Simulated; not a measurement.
# Cd chain started as a dimerised line: period, moment and channels by functional

Aim: how far do the period, the moment and the conductance of the Cd chain started as a dimerised line depend on the functional, the datasets and spin-orbit coupling, and at what cost?

Method: DFT PBE, plane waves, PAW; relaxation of a chain's period, in the first sound run; inputs show where later runs differ.

## Step 1: Set-up

The cell holds 2 atoms: 2 Cd. Cell: a = 7.500 Å, b = 7.500 Å, c = 5.472 Å, α = 90.0°, β = 90.0°, γ = 90.0°. Vacuum lies along a and b. The structure's axis is c.

## Step 2: Relaxation of atoms and period, level PBE, cutoff 420 eV

Band widths follow the bond lengths, so the chain is relaxed first. The atoms and the third cell vector are free; the box across stays fixed as vacuum. Moments are seeded so that a magnetic state can form if it lies lower. A Fermi-Dirac smearing is set since the result may be a metal. The pressure printed is a third of the stress's trace over the whole box, vacuum included; only the stress along the axis is relaxed.

input.yaml reads:

```yaml
crystal:
  lattice:
    - [7.5, 0.0, 0.0]
    - [0.0, 7.5, 0.0]
    - [0.0, 0.0, 5.472]
  atoms:
    - { symbol: Cd, position: [0.5, 0.5, 0.0], spin: 0.5 }
    - { symbol: Cd, position: [0.5, 0.5, 0.45], spin: 0.5 }
magnetization:
  spin_polarized: true
kpoints:
  mp_grid: { grid: [1, 1, 15] }
scf:
  occupations: { method: fermi_dirac, width: 0.05 }
hamiltonian:
  xc: pbe
relax:
  cell: { fix: [a, b, alpha, beta, gamma] }
  max_steps: 60
```

Started as:

```
dft run input.yaml --threads 4 --pin off --max-ram 8192MiB --backend cpu --events-out ev --progress --plain --runs-dir out
```

Numbers of over 12 decimals in the logs are rounded to 6 here.

The log of the run:

```text
Engine: dft, aarch64-unknown-linux-gnu
Pseudopotentials: kind: paw
Pseudopotential: Cd, paw, valence charge 20, recommended cutoff 420 eV (normal), Cd.paw
Functional definition: PBE
  parameter kappa = 0.804
  parameter beta = 0.066725
  exchange = pbe_x(kappa = kappa, mu = beta*pi^2/3)
  correlation = pbe_c(beta = beta)
Crystal: 2 atoms, lattice volume = 307.800 Å³
Basis set: ecut = 420 eV, 6059 PW (Γ), exchange–correlation on 108×108×80 points (8 copies of the dense FFT grid, shifted against one another)
Bands: 25, of which v1, the nominal top of the filled ones, is band 20 counted from 1 (19 counted from 0)
Symmetry: 16 space group operations
Space group: P4/mmm (ITA 123), of the structure as read, at distance tolerance 6.8e-5 Å
Magnetic group: BNS 123.339 (UNI 999), of the structure as read, at distance tolerance 6.8e-5 Å
k-points: 8 of 15
Non-local potential: Cd, projectors of the file, l = 0: 3, l = 1: 2, l = 2: 2, l = 3: 1
PAW form: soft (Blöchl's): semilocal exchange-correlation on the pseudo side does not see the compensation charge
PAW one-centre angular grid: Cd, 590 points (default); XC on 64 Gauss nodes
Initial density: superposition of atomic densities (neutral atoms: chi_scale 0, normalization atom)
Starting moments: Σ|m| = 1 μB on 2 of 2 sites
Initial wavefunctions: pseudopotential atomic-orbital guess
Functional: x = pbe(κ = 0.804, μ = 0.219515), c = pbe(β = 0.066725)
iter 1 solved again at ethr=7.86e-4 eV; its pass at ethr=3.10e-3 eV (dr2=3.15e-1 eV) is discarded
SCF iter   1: F=—  HF=-16507.105585 eV  |F-HF|=—  |Δ(HF+E_count)|=         —  Δρ=1.47e-2 (↑1.47e-2 ↓1.10e-2)  dr2=3.22e-1  dr2_m=4.19e-1  M=0.059 μB ∫|m|=0.065 μB  β_m=0.30  ethr=7.86e-4  ⟨swp⟩=1.0  Hψ=2273  notcnv=0
preconditioner: auto → LDOS  [metal: Δε(μ)=0.107 eV  Ē_g=10.163 eV  σ=0.050 eV  W_gap=0.45  n_scr=38 (ndim 8)  ℏωp=10.4 eV  f_vac=0.712  D(μ)=1.41/eV (n_scr^D=4)]
spin=Collinear: LDOS preconditioning applied to the charge; magnetization (m = ρ↑ − ρ↓) channel mixes plain (no charge-response kernel on spin).
SCF iter   2: F=—  HF=-16507.104404 eV  |F-HF|=—  |Δ(HF+E_count)|=   1.18e-3  Δρ=9.65e-3 (↑9.65e-3 ↓8.68e-3)  dr2=1.51e-1  dr2_m=2.14e-1  M=0.052 μB ∫|m|=0.055 μB  β_m=0.30  ethr=7.86e-4  ⟨swp⟩=2.0  Hψ=442  notcnv=0
SCF iter   3: F=—  HF=-16507.103693 eV  |F-HF|=—  |Δ(HF+E_count)|=   7.11e-4  Δρ=6.92e-3 (↑5.72e-3 ↓6.92e-3)  dr2=2.66e-2  dr2_m=1.10e-1  M=0.049 μB ∫|m|=0.050 μB  β_m=0.30  ethr=3.78e-4  ⟨swp⟩=2.2  Hψ=731  notcnv=0
SCF iter   4: F=—  HF=-16507.115774 eV  |F-HF|=—  |Δ(HF+E_count)|=   1.21e-2  Δρ=4.70e-3 (↑4.70e-3 ↓4.27e-3)  dr2=3.95e-3  dr2_m=5.61e-2  M=0.040 μB ∫|m|=0.041 μB  β_m=0.30  ethr=6.65e-5  ⟨swp⟩=2.0  Hψ=708  notcnv=0
SCF iter   5: F=—  HF=-16507.123291 eV  |F-HF|=—  |Δ(HF+E_count)|=   7.52e-3  Δρ=3.29e-3 (↑3.12e-3 ↓3.29e-3)  dr2=1.34e-3  dr2_m=2.87e-2  M=0.033 μB ∫|m|=0.033 μB  β_m=0.30  ethr=9.87e-6  ⟨swp⟩=2.0  Hψ=680  notcnv=0
SCF iter   6: F=—  HF=-16507.126606 eV  |F-HF|=—  |Δ(HF+E_count)|=   3.32e-3  Δρ=2.29e-3 (↑2.28e-3 ↓2.29e-3)  dr2=1.53e-4  dr2_m=1.47e-2  M=0.027 μB ∫|m|=0.027 μB  β_m=0.30  ethr=3.35e-6  ⟨swp⟩=2.1  Hψ=684  notcnv=0
SCF iter   7: F=—  HF=-16507.127929 eV  |F-HF|=—  |Δ(HF+E_count)|=   1.32e-3  Δρ=1.64e-3 (↑1.64e-3 ↓1.63e-3)  dr2=3.30e-5  dr2_m=7.54e-3  M=0.023 μB ∫|m|=0.023 μB  β_m=0.30  ethr=3.83e-7  ⟨swp⟩=2.0  Hψ=623  notcnv=0
Mixer restart at iter 7: flushing history
spin-set hold released at iteration 7 (site moments contracting): the magnetisation degrees of freedom join the quasi-Newton model from the next iteration; the mixer history was flushed
SCF iter   8: F=—  HF=-16507.128499 eV  |F-HF|=—  |Δ(HF+E_count)|=   5.70e-4  Δρ=1.17e-3 (↑1.17e-3 ↓1.17e-3)  dr2=1.95e-5  dr2_m=3.86e-3  M=0.019 μB ∫|m|=0.019 μB  β_m=0.65  ethr=8.25e-8  ⟨swp⟩=2.0  Hψ=593  notcnv=0
SCF iter   9: F=—  HF=-16507.129274 eV  |F-HF|=—  |Δ(HF+E_count)|=   7.74e-4  Δρ=1.89e-5 (↑1.88e-5 ↓1.89e-5)  dr2=6.32e-7  dr2_m=8.80e-7  M=0.007 μB ∫|m|=0.007 μB  β_m=0.82  ethr=4.88e-8  ⟨swp⟩=2.0  Hψ=764  notcnv=0
SCF iter  10: F=—  HF=-16507.129230 eV  |F-HF|=—  |Δ(HF+E_count)|=   4.40e-5  Δρ=1.16e-5 (↑1.16e-5 ↓1.11e-5)  dr2=1.48e-7  dr2_m=3.31e-7  M=0.004 μB ∫|m|=0.005 μB  β_m=0.91  ethr=1.58e-9  ⟨swp⟩=2.6  Hψ=758  notcnv=0
SCF iter  11: F=—  HF=-16507.129233 eV  |F-HF|=—  |Δ(HF+E_count)|=   3.48e-6  Δρ=8.86e-6 (↑6.00e-6 ↓8.86e-6)  dr2=3.14e-7  dr2_m=6.34e-8  M=0.002 μB ∫|m|=0.002 μB  β_m=0.78  ethr=2.50e-10  ⟨swp⟩=4.8  Hψ=1343  notcnv=0
SCF iter  12: F=—  HF=-16507.129233 eV  |F-HF|=—  |Δ(HF+E_count)|=   3.22e-7  Δρ=3.56e-6 (↑3.56e-6 ↓2.75e-6)  dr2=1.08e-8  dr2_m=2.53e-8  M=0.001 μB ∫|m|=0.001 μB  β_m=0.89  ethr=2.50e-10  ⟨swp⟩=2.1  Hψ=1516  notcnv=0
SCF iter  13: F=—  HF=-16507.129234 eV  |F-HF|=—  |Δ(HF+E_count)|=   2.22e-7  Δρ=6.24e-7 (↑6.24e-7 ↓4.92e-7)  dr2=5.46e-10  dr2_m=7.50e-10  M=0.000 μB ∫|m|=0.000 μB  β_m=0.95  ethr=2.69e-11  ⟨swp⟩=4.0  Hψ=1138  notcnv=0
SCF iter  14: F=-16507.129234 eV  HF=-16507.129234 eV  |F-HF|=1.82e-11  |Δ(HF+E_count)|=   8.07e-9  Δρ=1.07e-7 (↑1.07e-7 ↓9.35e-8)  dr2=1.08e-10  dr2_m=1.15e-11  M=0.000 μB ∫|m|=0.000 μB  ethr=1.37e-12  ⟨swp⟩=3.0  Hψ=982  notcnv=0
WARN: the starting moments were not kept: the SCF closed with an absolute magnetisation of 2.9e-5 μB, where they sum to 1 μB in size (2 sites). That is at most 0.1 of that sum. Measured as dr2_m measures the in/out step, that magnetisation stands 2.1e-11 eV from none, at or under the dr2_threshold of 1.0e-7 eV: it is no larger than a step whose dr2_m would equal this threshold. The system may hold no moment; this SCF [...]
SCF 1 converged in 14 iterations: F = -16507.129234 eV  dr2 = 1.08e-10
  greatest PAW one-centre occupation: 1.000 electrons in one spin orbital (limit 2), on the Cd atom at site 1 (counted from 0), in its partial waves of l = 0
relax step   1: F+E_penalty+E_count = -16507.12923353 eV  Δ(F+E_penalty+E_count) = +0.000e0 eV  max|allowed force component| = 2.936e0 eV/Å  Δτ_max = 0.0000 Å  P = +0.933 GPa  Ω = 307.800 Å³  fix = [a, b, alpha, beta, gamma]  reactions: a -0.117, b -0.117 GPa  (14 SCF iters, dr2 threshold 1.00e-7 eV, accepted)
Crystal: 2 atoms, lattice volume = 306.425 Å³
Basis set: ecut = 420 eV, 5995 PW (Γ), exchange–correlation on 108×108×80 points (8 copies of the dense FFT grid, shifted against one another)
Initial density: handed on by an earlier stage of this run
Starting moments: Σ|m| = 1 μB on 2 of 2 sites; this step starts from the density that it was given
Initial wavefunctions: those handed on with the density
[...]
relax step   6: F+E_penalty+E_count = -16507.63603100 eV  Δ(F+E_penalty+E_count) = -1.759e-2 eV  max|allowed force component| = 1.519e-2 eV/Å  Δτ_max = 0.0009 Å  P = +0.009 GPa  Ω = 341.013 Å³  energy of the carried Pulay correction = -1.821e-3 eV  fix = [a, b, alpha, beta, gamma]  reactions: a -0.153, b -0.153 GPa  (7 SCF iters, dr2 threshold 2.00e-7 eV, accepted)
relax step   7: F+E_penalty+E_count = -16507.64935199 eV  Δ(F+E_penalty+E_count) = -1.332e-2 eV  max|allowed force component| = 1.192e-2 eV/Å  Δτ_max = 0.0005 Å  P = -0.122 GPa  Ω = 356.018 Å³  energy of the carried Pulay correction = -2.578e-3 eV  fix = [a, b, alpha, beta, gamma]  reactions: a -0.162, b -0.162 GPa  (7 SCF iters, dr2 threshold 2.00e-7 eV, accepted)
relax step   8: F+E_penalty+E_count = -16507.64964426 eV  Δ(F+E_penalty+E_count) = -2.923e-4 eV  max|allowed force component| = 9.137e-3 eV/Å  Δτ_max = 0.0007 Å  P = -0.106 GPa  Ω = 354.371 Å³  energy of the carried Pulay correction = -2.497e-3 eV  fix = [a, b, alpha, beta, gamma]  reactions: a -0.160, b -0.160 GPa  (6 SCF iters, dr2 threshold 8.88e-9 eV, accepted)
relax step   9: F+E_penalty+E_count = -16507.65813302 eV  Δ(F+E_penalty+E_count) = -8.489e-3 eV  max|allowed force component| = 9.252e-3 eV/Å  Δτ_max = 0.0000 Å  P = -0.058 GPa  Ω = 354.371 Å³  fix = [a, b, alpha, beta, gamma]  reactions: a -0.153, b -0.153 GPa  stress off target by 1.32e-1 GPa on what of the cell is left free  SCF on the basis re-selected at this cell (its energy is not comparable with the rows above)  (7 SCF iters)
relax step  10: F+E_penalty+E_count = -16507.66134011 eV  Δ(F+E_penalty+E_count) = -3.207e-3 eV  max|allowed force component| = 1.930e-3 eV/Å  Δτ_max = 0.0024 Å  P = -0.080 GPa  Ω = 360.105 Å³  energy of the carried Pulay correction = -2.649e-4 eV  fix = [a, b, alpha, beta, gamma]  reactions: a -0.153, b -0.153 GPa  (6 SCF iters, dr2 threshold 4.35e-8 eV, accepted)
relax step  11: F+E_penalty+E_count = -16507.66232645 eV  Δ(F+E_penalty+E_count) = -9.863e-4 eV  max|allowed force component| = 1.121e-2 eV/Å  Δτ_max = 0.0038 Å  P = -0.097 GPa  Ω = 365.679 Å³  energy of the carried Pulay correction = -5.155e-4 eV  fix = [a, b, alpha, beta, gamma]  reactions: a -0.152, b -0.152 GPa  (7 SCF iters, dr2 threshold 1.02e-8 eV, accepted)
relax step  12: F+E_penalty+E_count = -16507.66237727 eV  Δ(F+E_penalty+E_count) = -5.083e-5 eV  max|allowed force component| = 3.482e-4 eV/Å  Δτ_max = 0.0032 Å  P = -0.100 GPa  Ω = 366.492 Å³  energy of the carried Pulay correction = -5.516e-4 eV  fix = [a, b, alpha, beta, gamma]  reactions: a -0.152, b -0.152 GPa  (6 SCF iters, dr2 threshold 7.85e-9 eV, accepted)
iter 1 solved again at ethr=6.09e-7 eV; its pass at ethr=3.10e-3 eV (dr2=2.44e-4 eV) is discarded
SCF iter   1: F=—  HF=-16507.663000 eV  |F-HF|=—  |Δ(HF+E_count)|=         —  Δρ=1.75e-5 (↑1.75e-5 ↓1.75e-5)  dr2=8.00e-7  dr2_m=1.73e-11  M=-0.000 μB ∫|m|=0.000 μB  β_m=0.30  ethr=6.09e-7  ⟨swp⟩=3.1  Hψ=2722  notcnv=0
preconditioner: auto → Resta (q_TF=auto, 1.886 Å⁻¹)  ε∞=1.9  [insulator: Δε(μ)=0.991 eV  Ē_g=9.850 eV  σ=0.050 eV  W_gap=1.00  n_scr=38 (ndim 8)  ℏωp=9.5 eV  f_vac=0.719  D(μ)=0.00/eV (n_scr^D=0)  ε∞_Penn≈1.9  vacuum switching on, ρ_ref=7.0e-3 e/Å³]
spin=Collinear: Resta preconditioning applied to the charge; magnetization (m = ρ↑ − ρ↓) channel mixes plain (no charge-response kernel on spin).
SCF iter   2: F=—  HF=-16507.662870 eV  |F-HF|=—  |Δ(HF+E_count)|=   1.30e-4  Δρ=1.15e-5 (↑1.15e-5 ↓1.15e-5)  dr2=3.24e-7  dr2_m=9.53e-12  M=-0.000 μB ∫|m|=0.000 μB  β_m=0.52  ethr=2.00e-9  ⟨swp⟩=2.8  Hψ=708  notcnv=0
SCF iter   3: F=—  HF=-16507.662875 eV  |F-HF|=—  |Δ(HF+E_count)|=   4.46e-6  Δρ=2.47e-6 (↑2.46e-6 ↓2.47e-6)  dr2=1.33e-8  dr2_m=9.75e-13  M=-0.000 μB ∫|m|=0.000 μB  β_m=0.56  ethr=8.10e-10  ⟨swp⟩=2.0  Hψ=592  notcnv=0
SCF iter   4: F=—  HF=-16507.662875 eV  |F-HF|=—  |Δ(HF+E_count)|=   3.33e-7  Δρ=3.13e-7 (↑3.13e-7 ↓3.12e-7)  dr2=3.96e-10  dr2_m=1.27e-13  M=-0.000 μB ∫|m|=0.000 μB  β_m=0.78  ethr=3.33e-11  ⟨swp⟩=2.0  Hψ=592  notcnv=0
SCF iter   5: F=-16507.662875 eV  HF=-16507.662875 eV  |F-HF|=2.33e-10  |Δ(HF+E_count)|=   7.90e-8  Δρ=4.67e-8 (↑4.67e-8 ↓4.59e-8)  dr2=1.49e-11  dr2_m=1.62e-14  M=-0.000 μB ∫|m|=0.000 μB  ethr=1.00e-12  ⟨swp⟩=3.9  Hψ=1743  notcnv=0
the starting moments were not kept: the SCF closed with an absolute magnetisation of 9.0e-8 μB, where they sum to 1 μB in size (2 sites). That is at most 0.1 of that sum. Measured as dr2_m measures the in/out step, that magnetisation stands 5.0e-16 eV from none, at or under the dr2_threshold of 2.0e-11 eV: it is no larger than a step whose dr2_m would equal this threshold.
SCF 13 converged in 5 iterations: F = -16507.662875 eV  dr2 = 1.49e-11
relax step  13: F+E_penalty+E_count = -16507.66287511 eV  Δ(F+E_penalty+E_count) = -4.978e-4 eV  max|allowed force component| = 3.482e-4 eV/Å  Δτ_max = 0.0000 Å  P = -0.101 GPa  Ω = 366.492 Å³  fix = [a, b, alpha, beta, gamma]  reactions: a -0.152, b -0.152 GPa  stress off target by 3.26e-3 GPa on what of the cell is left free  SCF on the basis re-selected at this cell (its energy is not comparable with the rows above)  (5 SCF iters)
basis re-selected at this cell: Δ(F+E_penalty+E_count) = -4.978e-4 eV, ΔP = -0.001 GPa vs the last step (what re-selecting the basis moved, of the pressure what is left beyond the Pulay correction that the steps carried, after the strain that the cell walked since its last selection, with what the two solves' SCF thresholds leave and, on support functions, any second-order correction that the steps lacked; it is no m [...]
SCF converged after 5 iterations
Magnetization: -0.0000 μB (20.0000 up, 20.0000 down)
Absolute magnetization: 0.0000 μB (∫|ρ↑−ρ↓|, with the PAW one-centre terms)
Spin contamination: 0.0000 ħ² per cell (⟨S²⟩ above its minimum at these occupations)
Per-site moments (μB) at R_I (Å): [(-2.1072280107825232e-10, 1.343701), (-2.1072264091709995e-10, 1.343701)]
Free energy (F): -16507.662875 eV
Harris-Foulkes:  -16507.662875 eV  (|F-HF|=2.33e-10)
Internal energy: -16507.662868 eV  (E = F + TS)
E sigma→0 (E₀):  -16507.662871 eV
Entropy (-TS):   -0.000007 eV (-0.004 meV/atom)
Fermi energy:    -0.993060 eV
--- Per-component energies (eV) ---
  E_band       = -1400.379095
  E_kinetic    = 1010.232183
  E_local      = -12984.114292  (includes V_loc(G=0)·N_el)
  E_nonlocal   = 63.517133
  E_hartree    = 6015.178864
  E_xc         = -351.033760
  E_vxc        = -439.497321  (∫ρ·V_xc dr)
  E_paw        = -8165.982166  (= ΣΔE_a)
  E_vpaw       = -1080.874176  (= ΣTr[D̂ρ^β])
  E_aug_tail   = 0.000027  (compensation charges beyond the density's cutoff)
  E_ewald      = -2095.460856
  E_smearing   = -0.000007  (= −TS)
  E_closure    = -0.000000  (closes the sum)
  Σ components = -16507.662875   (vs F -16507.662875, Δ=0.00e0)
--- Forces (eV/Å), atoms counted from 1 ---
  atom   1  Cd     0.00000000     0.00000000     0.00034819
  atom   2  Cd     0.00000000     0.00000000    -0.00034819
  max |Σ_I F_I| component: 2.52e-28 eV/Å
--- Stress (GPa, compression-positive) ---
       -0.152396       0.000000       0.000000
        0.000000      -0.152396       0.000000
        0.000000       0.000000       0.003261
  P = ⅓ Tr σ = -0.1005 GPa (-1.005 kbar)
--- Relaxed structure (11 steps of the walk, 11 accepted, 2 SCFs on fresh bases) ---
  F+E_penalty+E_count = -16507.66287511 eV   max|allowed force component| = 3.482e-4 eV/Å   (the final SCF, on the basis selected at the relaxed cell)
  cell:  # Å, volume = 366.4922 Å³
    - [7.5, 0.0, 0.0]
    - [0.0, 7.5, 0.0]
    - [0.0, 0.0, 6.515417]
  atoms:
    - { symbol: Cd, position: [0.5, 0.5, -0.025019] }
    - { symbol: Cd, position: [0.5, 0.5, 0.475019] }
```

Wall time 22 s (4 threads of Arm Neoverse V2, shared host); peak memory 0.64 GiB.

The steps of the relaxation:

| step | energy less that of the first step (eV) | largest force component (eV/Å) | pressure (GPa) | volume (Å³) |
| --- | --- | --- | --- | --- |
| 1 | 0.0000 | 2.9361 | 0.93 | 307.80 |
| 2 | -0.2904 | 1.1936 | 0.60 | 306.43 |
| 3 | -0.4447 | 0.1022 | 0.17 | 317.31 |
| 4 | -0.4747 | 0.0026 | 0.02 | 326.50 |
| 5 | -0.4892 | 0.0112 | 0.03 | 333.39 |
| 6 | -0.5068 | 0.0152 | 0.01 | 341.01 |
| 7 | -0.5201 | 0.0119 | -0.12 | 356.02 |
| 8 | -0.5204 | 0.0091 | -0.11 | 354.37 |
| 9* | -0.5289 | 0.0093 | -0.06 | 354.37 |
| 10 | -0.5321 | 0.0019 | -0.08 | 360.11 |
| 11 | -0.5331 | 0.0112 | -0.10 | 365.68 |
| 12 | -0.5331 | 0.0003 | -0.10 | 366.49 |
| 13* | -0.5336 | 0.0003 | -0.10 | 366.49 |

Relaxation steps marked * repeat the geometry before them on a plane-wave basis chosen anew for their cell, so energy and pressure can jump there.

Forces are held to the 16 operations that the run works with; a distortion that breaks them can't arise in this run.

| cell as run | before | after | change |
| --- | --- | --- | --- |
| c (Å) | 5.472 | 6.515 | +19.1 % |

The atoms that moved most (Å, along periodic axes as changes of fractional coordinates times the final cell, across vacuum about the mean position):

| atom | dx | dy | dz | length |
| --- | --- | --- | --- | --- |
| Cd1 | 0.000 | 0.000 | -0.163 | 0.163 |
| Cd2 | 0.000 | 0.000 | 0.163 | 0.163 |

The relaxed structure:

```xyz
2
Lattice="7.5000 0.0000 0.0000 0.0000 7.5000 0.0000 0.0000 0.0000 6.5154" Properties=species:S:1:pos:R:3
Cd    3.7500    3.7500   -0.1630
Cd    3.7500    3.7500    3.0949
```

Numbers from this step:

* cell length along the wire: 6.515 Å

The cell's length comes to 6.515 Å with no moment. The two atoms stand evenly on a line, so the true period is half of it. That is +19 % against the start, more than a small adjustment.

(Continued in part 2 of 4.)

[Logs are printed without paths, hosts, clocks, repeated set-up lines and the standing remarks that a program may print on its own settings, such as how far it seeks lower states.]

[Hosts, paths, dates, database ids (printed as entryN), source tags and the programs' standing remarks are cut or masked in the printed files.]
